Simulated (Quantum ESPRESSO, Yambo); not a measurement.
# A GW chain in Yambo: SnBr2 (2H monolayer), part 2 of 2

Aim: the G0W0 gap of SnBr2 (2H monolayer) on PBE, step by step.

Quantum ESPRESSO 7.5 and Yambo 5.3.0; PBE and many-body steps on it, plane waves. Known limits of the many-body steps: not at the basis limit; no spin-orbit coupling.

So far. Step 3 (Bands along the symmetry lines): The gap is 2.261 eV, −0.012 eV from the run before at this level. Step 4 (Empty states on the mesh, 9×9×1 mesh, 82 bands): On this mesh the gap is 2.273 eV.

## Step 5: Conversion and set-up

This step: Yambo 5.3.0; conversion and set-up on PBE, plane waves, norm-conserving pseudopotentials.

The states are converted to the many-body program's format and the q mesh is built.

On the command line:

```console
$ (cd o/x.save; p2y > p2y.log; mv SAVE ../..); yambo > setup.log
```

The log of the run:

```text
 Yambo, version 5.3.0

 [02] CORE Variables Setup
 =========================

  [02.01] Unit cells
  ==================

  Cell kind             :  HCP
  Atoms in the cell     :  Sn  Br
  number of Sn atoms    :  1
  number of Br atoms    :  2

  List of atomic masses
  Mass of Sn    :  118.7100
  Mass of Br    :  79.90400

  List of atomic coordinates    : [cc]
  Sn1       : -0.25958E-09   4.4521       15.118      order 1
  Br1       :   3.85564   2.22606  18.69096  order 2
  Br2       :   3.85564   2.22606  11.54466  order 3

  Alat factors          :   7.71128   6.67817  30.23562 [a.u.]
  Direct lattice volume :   1557.05    [a.u.]
  Direct lattice vectors:  A[ 1 ]  A[ 2 ]  A[ 3 ]
   A[ 1 ]:   1.0000     -0.56594E-10   0.0000      [iru]
    7.7113     -0.37795E-09   0.0000      [cc]
   A[ 2 ]: -0.500000  1.000000  0.000000  [iru]
  -3.855642  6.678168  0.000000  [cc]
   A[ 3 ]:  0.000000  0.000000  1.000000  [iru]
    0.00000   0.00000  30.23562  [cc]

  Recip. lattice volume :  0.159308 [a.u.]
  Recip. lattice vectors:  B[ 1 ]  B[ 2 ]  B[ 3 ]
   B[ 1 ]:  1.000000  0.500000  0.000000  [iku]
   0.814804  0.470427 -0.000000  [cc]
   B[ 2 ]:  0.56594E-10   1.0000       0.0000      [iku]
   0.46113E-10  0.94085      -0.0000      [cc]
   B[ 3 ]:  0.000000  0.000000  1.000000  [iku]
  -0.000000 -0.000000  0.207807  [cc]

  [02.02] Symmetries
  ==================

  Inversion symmetry    : yes
  Spatial inversion     : no
  Inversion index       :  13
  K-space Time-reversal : yes
  Magnetic symmetries   : no
  Time-reversal derived K-space symmetries:  13  24
  Group table correct   : yes
  Symmetries units      :  [cc]

   [S  1]:   1.0000      0.17819E-26   0.0000     -0.74847E-17   1.0000       0.0000       0.0000       0.0000       1.0000
   [S  2]:  -1.0000      0.98024E-10   0.0000      0.56594E-10   1.0000       0.0000       0.0000       0.0000      -1.0000
   [S  3]: -0.500000  0.866025  0.000000 -0.866025 -0.500000  0.000000  0.000000  0.000000  1.000000
[...]
[S  9]: -0.500000 -0.866025  0.000000  0.866025 -0.500000  0.000000  0.000000  0.000000 -1.000000
   [S 10]: -0.500000  0.866025  0.000000 -0.866025 -0.500000  0.000000  0.000000  0.000000 -1.000000
     [... 12 further rows ...]
   [S*23]: -0.500000 -0.866025 -0.000000 -0.866025  0.500000 -0.000000 -0.000000 -0.000000 -1.000000
   [S*24]: -0.500000  0.866025 -0.000000  0.866025  0.500000 -0.000000 -0.000000 -0.000000 -1.000000

  [02.03] Reciprocal space
  ========================

  nG shells         :   7151
  nG charge         :  162009
  nG WFs            :  23749
  nC WFs            :  20301
  G-vecs. in first 80 shells:  [ Number ]
     1    3    5    7    9   15   27   39   41
    53   55   67   79   81   93   99  111  113
   125  137  149  161  163  169  181  193  205
[...]
799   811   823   835   859   871   877   889
  ...
[...]
WF components:  20273
  K [ 3]         [rlu]: -0.28442E-26  0.22222       0.0000
         WF components:  20239
[...]
K [ 8]         [rlu]:  0.111111  0.333333  0.000000
[...]
K [ 9]         [rlu]:  0.111111  0.444444  0.000000
[...]
K [10]         [rlu]:  0.222222  0.222222  0.000000
[...]
K [11]         [rlu]:  0.222222  0.333333  0.000000
         WF components:  20257
  K [12]         [rlu]:  0.333333  0.333333  0.000000
         WF components:  20301

  [02.05] Energies & Occupations
  ==============================

  [X] === General ===
  [X] Electronic Temperature                        :  0.000000  0.000000 [eV K]
  [X] Bosonic    Temperature                        :  0.000000  0.000000 [eV K]
  [X] Finite Temperature mode                       : no
  [X] El. density                                   :  0.24271E+24 [cm-3]
  [X] Fermi Level                                   : -1.298495 [eV]

  [X] === Gaps and Widths ===
  [X] Conduction Band Min                           :  2.273305 [eV]
  [X] Valence Band Max                              :  0.000000 [eV]
  [X] Filled Bands                                  :  28
  [X] Empty Bands                                   :   29   82
  [X] Direct Gap                                    :  2.525147 [eV]
  [X] Direct Gap localized at k                     :  12
  [X] Indirect Gap                                  :  2.273305 [eV]
  [X] Indirect Gap between kpts                     :   6  12
  [X] Last valence band width                       :  0.586933 [eV]
  [X] 1st conduction band width                     :  1.000718 [eV]

  E @ K [ 1]:  [eV]
  -128.8714  -84.6529  -84.6529  -84.6270  -59.7876  -59.7876  -59.7876  -59.7876
[...]
occ @ K [ 1]
[...]
E @ K [ 2]:  [eV]
[...]
occ @ K [ 2]
[...]
E @ K [ 3]:  [eV]
[...]
occ @ K [ 3]
[...]
E @ K [ 8]:  [eV]
[...]
occ @ K [ 8]
[...]
E @ K [ 9]:  [eV]
[...]
occ @ K [ 9]
[...]
E @ K [10]:  [eV]
[...]
occ @ K [10]
[...]
E @ K [11]:  [eV]
[...]
occ @ K [11]
[...]
E @ K [12]:  [eV]
[...]
occ @ K [12]
[...]
0.000000  0.000000  0.000000  0.000000  0.000000  0.000000  0.000000  0.000000
   0.000000  0.000000  0.000000  0.000000  0.000000  0.000000  0.000000  0.000000

 [03] Transferred momenta grid and indexing
 ==========================================

 IBZ Q-points                                      :  12
 BZ  Q-points                                      :   81

 K/Q-points units:
 rlu = crystal or reduced units; cc = cartesian coordinates; iku = interal k-units

 Q [ 1]         [rlu]:  0.000000  0.000000  0.000000
 Q [ 2]         [rlu]: -0.96029E-18  0.11111       0.0000
 Q [ 3]         [rlu]: -0.19206E-17  0.22222       0.0000
[...]
Q [ 8]         [rlu]:  0.111111  0.333333  0.000000
 Q [ 9]         [rlu]:  0.111111  0.444444  0.000000
 Q [10]         [rlu]:  0.222222  0.222222  0.000000
 Q [11]         [rlu]:  0.222222  0.333333  0.000000
 Q [12]         [rlu]:  0.333333  0.333333  0.000000

  [03.01] X indexes
  =================

   [03.01.01] Sigma indexes
   ========================

 [06] Game Over & Game summary
```

## Step 6: Screening and self-energy, 9×9×1 mesh, 82 bands, screening to 68 eV

G0W0 replaces the xc potential by the self-energy, built once from these orbitals. Only a window of levels is corrected, while the sums run over the empty bands that the input names.

This step: G0W0 on PBE, plane waves, norm-conserving pseudopotentials.

File gw1.in:

```
HF_and_locXC
gw0
dyson
ppa
em1d
rim_cut
rim_w
RandQpts= 3000000
RandGvec= 100 RL
CUTGeo= "slab z"
RandGvecW= 9 RL
EXXRLvcs= 84 Ry
VXCRLvcs= 336 Ry
Chimod= "HARTREE"
% BndsRnXp
 1 | 82 |
%
NGsBlkXp= 5 Ry
% LongDrXp
 1 | 1 | 0 |
%
% GbndRnge
 1 | 82 |
%
DysSolver= "n"
ExtendOut
PPAPntXp= 27.21138 eV
% QPkrange
 6 | 6 | 27 | 30 |
 12 | 12 | 27 | 30 |
 1 | 1 | 27 | 30 |
%
```

On the command line:

```console
$ OMP_NUM_THREADS=1 mpirun -n 4 yambo -F gw1.in -J gw1 -C gw1 > gw1.log
```

The log of the run:

```text
 Yambo, version 5.3.0

 [02] CORE Variables Setup
 =========================

  [... cell, symmetries and grids as in the set-up ...]

  [02.05] Energies & Occupations
  ==============================

  [X] === General ===
  [X] Electronic Temperature                        :  0.000000  0.000000 [eV K]
  [X] Bosonic    Temperature                        :  0.000000  0.000000 [eV K]
  [X] Finite Temperature mode                       : no
  [X] El. density                                   :  0.24271E+24 [cm-3]
  [X] Fermi Level                                   : -1.298495 [eV]

  [X] === Gaps and Widths ===
  [X] Conduction Band Min                           :  2.273305 [eV]
  [X] Valence Band Max                              :  0.000000 [eV]
  [X] Filled Bands                                  :  28
  [X] Empty Bands                                   :   29   82
  [X] Direct Gap                                    :  2.525147 [eV]
  [X] Direct Gap localized at k                     :  12
  [X] Indirect Gap                                  :  2.273305 [eV]
  [X] Indirect Gap between kpts                     :   6  12
  [X] Last valence band width                       :  0.586933 [eV]
  [X] 1st conduction band width                     :  1.000718 [eV]

 [03] Transferred momenta grid and indexing
 ==========================================

 IBZ Q-points                                      :  12
 BZ  Q-points                                      :   81

 K/Q-points units:
 rlu = crystal or reduced units; cc = cartesian coordinates; iku = interal k-units

 Q [ 1]         [rlu]:  0.000000  0.000000  0.000000
 Q [ 2]         [rlu]: -0.96029E-18  0.11111       0.0000
 Q [ 3]         [rlu]: -0.19206E-17  0.22222       0.0000
 Q [ 4]         [rlu]: -0.28809E-17  0.33333       0.0000
 Q [ 5]         [rlu]: -0.38412E-17  0.44444       0.0000
 Q [ 6]         [rlu]:  0.111111  0.111111  0.000000
 Q [ 7]         [rlu]:  0.111111  0.222222  0.000000
 Q [ 8]         [rlu]:  0.111111  0.333333  0.000000
 Q [ 9]         [rlu]:  0.111111  0.444444  0.000000
 Q [10]         [rlu]:  0.222222  0.222222  0.000000
 Q [11]         [rlu]:  0.222222  0.333333  0.000000
 Q [12]         [rlu]:  0.333333  0.333333  0.000000

 [04] Coloumb potential Random Integration (RIM)
 ===============================================

 Performing RIM of v_slab

  [04.01] RIM initialization
  ==========================

  * Diagonal components only detected *

  8 x (sBL volume)        :  0.015734 [a.u.]
  sBZ random points       :  3000000
  Points outside the sBZ  :  24000829
  RL volume               :  0.159308 [a.u.]
  Integrated volume       :  0.159302 [a.u.]

  [04.02] RIM integrals
  =====================

  Gamma point sphere radius             :  0.024546 [a.u.]
  Points outside the sphere             :  2398884
  [Int_sBZ(q=0) 1/q^2]*(Vol_sBZ)^(-1/3) =:  7.128934
                                 should be <:  7.795600

  Summary of Coulomb integrals for non-metallic bands |Q|[au] RIM/Bare

  Q [1] 0.100000E-4 0.914482 * Q [2] 0.104539 0.858818
  Q [6] 0.181068 0.968041 * Q [3] 0.209079 0.984518
  Q [7] 0.276585 1.002285 * Q [4] 0.313618 1.005555
  Q [10] 0.362135 1.006838 * Q [8] 0.376922 1.006934
  Q [5] 0.418158 1.006703 * Q [11] 0.455677 1.006159
  Q [9] 0.479060 1.005818 * Q [12] 0.543203 1.004805
  Non-periodic chartesian directions : none
  Optical renormalization            :  30.23562 [au]
  Polarizability dimension           : length

 [05] Coloumb potential CutOffslab
 =================================

 Cut directionsZ
 Slab Cutoff:Z
 Symmetry test passed : yes

 [06] Dipoles
 ============

  [06.01] Setup: observables and procedures
  =========================================

  [WARNING] [x,Vnl] slows the Dipoles computation. To neglect it rename the ns.kb_pp file

 [07] Dynamic Dielectric Matrix (PPA)
 ====================================

 [WR./gw1//ndb.pp]---------------------------------------------------------------
  Brillouin Zone Q/K grids (IBZ/BZ)                :   12   81   12   81
  RL vectors                                       :  23763 [WF]
  Coulomb cutoff potential                         : slab z
  Electronic Temperature                           :  0.000000 [K]
  Bosonic    Temperature                           :  0.000000 [K]
  PPA    diel. fun.  energies                      : Perdew, Burke & Ernzerhof(X)+Perdew, Burke & Ernzerhof(C)
  wavefunctions                                    : Perdew, Burke & Ernzerhof(X)+Perdew, Burke & Ernzerhof(C)
  Global Gauge                                     : length
  X matrix size                                    :  303
  X band range                                     :    1   82
  X e/h energy range                               : -1.000000 -1.000000 [eV]
  X Time ordering                                  : R
  X Hxc Kernel                                     : HARTREE
  X Drude frequency                                :  0.000000  0.000000
  X poles                                          :  100.0000 [o/o]
  RL vectors in the sum                            :  23763
  [r,Vnl] included                                 : yes
  Field direction                                  :  0.707107E-5  0.707107E-5   0.00000
  BZ energy Double Grid                            : no
  BZ energy DbGd points                            : 0
  BZ Q point size factor                           : -1.000000
  X Optical Averaged directions                    : none

 [08] Local Exchange-Correlation + Non-Local Fock
 ================================================

 [VXC] Plane waves :  162009
 [EXS] Plane waves :  20297

 QP @ state[ 1 ] K range:  1  1
 QP @ state[ 1 ] b range:  27  30
 QP @ state[ 2 ] K range:   6   6
 QP @ state[ 2 ] b range:  27  30
 QP @ state[ 3 ] K range:  12  12
 QP @ state[ 3 ] b range:  27  30

 [xc] Functional : Perdew, Burke & Ernzerhof(X)+Perdew, Burke & Ernzerhof(C)
 [xc] LIBXC used to calculate xc functional
  PP Number of Atomic Species                      :  2
  NLCC RL compoments                               :  162009
  PP Number of Atomic Species                      :  2
  NLCC RL compoments                               :  162009

 [xc] E_xc :  -42.73156 [Ha]
      E_xc :  -85.46312 [Ry]

  Local XC kind (lXC) : Perdew, Burke & Ernzerhof(X)+Perdew, Burke & Ernzerhof(C)
  Non-Local XC kind (nlXC) : Hartree-Fock

  Corrections @ K [1] :  [eV]
 <27|nlXC|27> = -19.79113  0.88064E-17 <27|lXC|27> = -14.84629 -0.75527E-15
 <28|nlXC|28> = -17.36419  0.98603E-17 <28|lXC|28> = -13.87866  0.37763E-15
 <29|nlXC|29> = -7.147768 -0.32062E-17 <29|lXC|29> = -10.55948 -0.18882E-15
 <30|nlXC|30> = -7.090736 -0.23347E-18 <30|lXC|30> = -11.44010  0.47204E-16

  Corrections @ K [6] :  [eV]
 <27|nlXC|27> = -19.61001 -0.12545E-16 <27|lXC|27> = -14.64917  0.37763E-15
 <28|nlXC|28> = -18.42778 -0.93862E-18 <28|lXC|28> = -14.83884 -0.35403E-16
 <29|nlXC|29> = -7.262486 -0.56231E-18 <29|lXC|29> = -10.92310 -0.47204E-16
 <30|nlXC|30> = -8.401666 -0.77609E-18 <30|lXC|30> = -11.88968 -0.94408E-16

  Corrections @ K [12] :  [eV]
 <27|nlXC|27> = -19.51185  0.49105E-17 <27|lXC|27> = -14.48842 -0.18882E-15
 <28|nlXC|28> = -18.03726 -0.44998E-17 <28|lXC|28> = -14.42816 -0.94408E-16
 <29|nlXC|29> = -8.286583 -0.37234E-18 <29|lXC|29> = -11.15035 -0.48679E-16
 <30|nlXC|30> = -8.784696 -0.16040E-17 <30|lXC|30> = -12.47994  0.000000

  [08.01] Hartree-Fock occupations report
  =======================================

  [Hartree-Fock] === General ===
  [Hartree-Fock] Electronic Temperature             :  0.000000  0.000000 [eV K]
  [Hartree-Fock] Bosonic    Temperature             :  0.000000  0.000000 [eV K]
  [Hartree-Fock] Finite Temperature mode            : no
  [Hartree-Fock] El. density                        :  0.24271E+24 [cm-3]
  [Hartree-Fock] Fermi Level                        : -1.298495 [eV]

  [Hartree-Fock] === Gaps and Widths ===
  [Hartree-Fock] Conduction Band Min                :  2.349556 [eV]
  [Hartree-Fock] Valence Band Max                   : -0.051163 [eV]
  [Hartree-Fock] Filled Bands                       :  28
  [Hartree-Fock] Empty Bands                        :   29   82
  [Hartree-Fock] Direct Gap                         :  2.665102 [eV]
  [Hartree-Fock] Direct Gap localized at k          :  11
  [Hartree-Fock] Indirect Gap                       :  2.400719 [eV]
  [Hartree-Fock] Indirect Gap between kpts          :   3   5
  [Hartree-Fock] Last valence band width            :  3.888627 [eV]
  [Hartree-Fock] 1st conduction band width          :  4.531779 [eV]

 [09] Dyson equation: Newton solver
 ==================================

  [09.01] RIM-W interpolation
  ===========================

  [WARNING] RIM-W works only for 2D semiconductors with slab cutoff
  Found compatible q grid: 2D
  q_min[ 1 ]:  0.11111      0.66987E-11   0.0000     [rlu]
   0.111111  0.055556  0.000000 [iku]
  q_min[ 2 ]:  0.96029E-18  0.11111       0.0000     [rlu]
   0.62882E-11  0.11111       0.0000     [iku]
  G-vectors :   9
  G-vectors loaded:   61
  Number of interpolated frequencies:  2

  Evaluating coefficients q = 0
  Evaluating coefficients q = 0

  [09.02] RIM-W integrals
  =======================

  8 x (sBL volume)        :  0.015734 [a.u.]
  sBZ random points       :  3000000
  Points outside the sBZ  :  24000829
  RL volume               :  0.159308 [a.u.]
  Integrated volume       :  0.159302 [a.u.]

  [09.03] RIM integrals
  =====================

  Comparison between head Wc = W - v averages: < Wc > [au] RIM-W/RIM

   < -Wc [Q = 1] > 0.134925E-1 0.119839E-4 * < -Wc [Q = 2] > 0.003929 0.003863
   < -Wc [Q = 3] > 0.998661E-3 0.990524E-3 * < -Wc [Q = 4] > 0.390704E-3 0.388272E-3
   < -Wc [Q = 5] > 0.189560E-3 0.188734E-3 * < -Wc [Q = 6] > 0.001361 0.001350
   < -Wc [Q = 7] > 0.528557E-3 0.525215E-3 * < -Wc [Q = 8] > 0.248235E-3 0.247177E-3
   < -Wc [Q = 9] > 0.132546E-3 0.132120E-3 * < -Wc [Q = 10] > 0.275385E-3 0.274275E-3
   < -Wc [Q = 11] > 0.152641E-3 0.152232E-3 * < -Wc [Q = 12] > 0.947645E-4 0.945784E-4

  Comparison between head Wc = W - v averages: < Wc > [au] RIM-W/RIM

   < -Wc [G = 1,G`=0] > 0.134925E-1 0.119839E-4 * < -Wc [G = 2,G`=0] >-0.642513E-3  0.00000
   < -Wc [G = 3,G`=0] >-0.642513E-3  0.00000 * < -Wc [G = 4,G`=0] >-0.136694E-4  0.00000
   < -Wc [G = 5,G`=0] >-0.136694E-4  0.00000 * < -Wc [G = 6,G`=0] > 0.624357E-4  0.00000
   < -Wc [G = 7,G`=0] > 0.624357E-4  0.00000 * < -Wc [G = 8,G`=0] >-0.482200E-5  0.00000
   < -Wc [G = 9,G`=0] >-0.482200E-5  0.00000

 [10] G0W0 (W PPA)
 =================

 [  GW  ] Bands range     :    1   82
 [GW/PPA] G damping       :  0.100000 [eV]

 QP @ state[ 1 ] K range:  1  1
 QP @ state[ 1 ] b range:  27  30
 QP @ state[ 2 ] K range:   6   6
 QP @ state[ 2 ] b range:  27  30
 QP @ state[ 3 ] K range:  12  12
 QP @ state[ 3 ] b range:  27  30

  Sc/G bands                                       :    1   82
  Sc/G damping                                     :  0.100000 ev
  Sc bands terminator                              : no
  Sx RL components                                 :  20297

  QP @ state[ 1 ] K range                          :  1  1
  QP @ state[ 1 ] b range                          :  27  30
  QP @ state[ 2 ] K range                          :   6   6
  QP @ state[ 2 ] b range                          :  27  30
  QP @ state[ 3 ] K range                          :  12  12
  QP @ state[ 3 ] b range                          :  27  30
  GF energies kind                                 : Perdew, Burke & Ernzerhof(X)+Perdew, Burke & Ernzerhof(C)
  GF WF`s kind                                     : Perdew, Burke & Ernzerhof(X)+Perdew, Burke & Ernzerhof(C)
  Xs energies kind                                 : Perdew, Burke & Ernzerhof(X)+Perdew, Burke & Ernzerhof(C)
  Xs WF`s kind                                     : Perdew, Burke & Ernzerhof(X)+Perdew, Burke & Ernzerhof(C)

 [14] Game Over & Game summary
```

Numbers from this step:

```
G0W0 gap on the points computed              : 4.327 eV
starting gap on the mesh                     : 2.273 eV
k of the valence top                         : 0.1111, 0.1111, 0
k of the conduction bottom                   : 0.3333, 0.3333, 0
least direct G0W0 gap on the computed points : 4.561 eV
Z at the valence top                         : 0.7956
Z at the conduction bottom                   : 0.8110
```

The gap on the mesh goes from 2.27 eV to 4.33 eV, a correction of +2.05 eV.

Limits: finite bands, cutoff and mesh; no spin-orbit coupling. v1 is the top filled band, c1 the lowest empty one. Levels before and after the correction, in eV, zero at the valence-band top of each column:

```csv
,conduction bottom,valence top
Kohn-Sham,2.27,0.00
G0W0,4.33,0.00
```

```csv
,level,energy (eV)
Kohn-Sham,(0.111 0.111 0) v2,-1.112
Kohn-Sham,(0.111 0.111 0) v1,0.000
Kohn-Sham,(0.111 0.111 0) c1,3.221
Kohn-Sham,(0.111 0.111 0) c2,3.762
Kohn-Sham,(0.333 0.333 0) v2,-1.176
Kohn-Sham,(0.333 0.333 0) v1,-0.252
Kohn-Sham,(0.333 0.333 0) c1,2.273
Kohn-Sham,(0.333 0.333 0) c2,4.186
G0W0,(0.111 0.111 0) v2,-1.422
G0W0,(0.111 0.111 0) v1,0.000
G0W0,(0.111 0.111 0) c1,5.573
G0W0,(0.111 0.111 0) c2,6.069
G0W0,(0.333 0.333 0) v2,-1.544
G0W0,(0.333 0.333 0) v1,-0.234
G0W0,(0.333 0.333 0) c1,4.327
G0W0,(0.333 0.333 0) c2,6.571
```

## Step 7: Where the time went

Times are wall times on the hardware named with each run, good to a factor of about two.

```csv
step,time,memory (GiB)
ground state,46 s,0.83
bands along the symmetry lines,24 s,0.63
empty states on the mesh,51 s,0.96
```

## Step 8: Outcome

- PBE gap: 2.26 eV, indirect
- G0W0 gap on the mesh: 4.33 eV
- GW settings: 9×9×1 mesh, 82 bands, screening to 68 eV, Godby-Needs plasmon pole
- known limits: not at the basis limit; no spin-orbit coupling

In words: G0W0 moves the gap on the mesh from 2.27 eV to 4.33 eV (+2.05 eV), with Z of 0.80 and 0.81 at the edges. Only 3 of the mesh's irreducible points were corrected, so a valley elsewhere could overtake. The dearest step here is «screening and self-energy». Bands and cutoff are finite, so the gap is not at the basis limit. The miss can reach some tenths of an eV and take either sign; the mesh is an error of its own. In the G0W0 run levels were corrected at 3 k points alone, so a gap called «on the mesh» is the least over those, and an edge elsewhere would be missed. The many-body steps are scalar-relativistic: spin-orbit coupling is not in them.

[Paths, hosts, dates, memory and timing lines, banners, echoed tables and standing remarks are left out of the program output.]

[Logs are printed without paths, hosts, clocks, repeated set-up lines and the standing remarks that a program may print on its own settings, such as how far it seeks lower states.]

[Runs of the session that timed out or met a known fault of the program may be left out.]

[Hosts, paths, dates, database ids (printed as entryN), source tags and the programs' standing remarks are cut or masked in the printed files.]
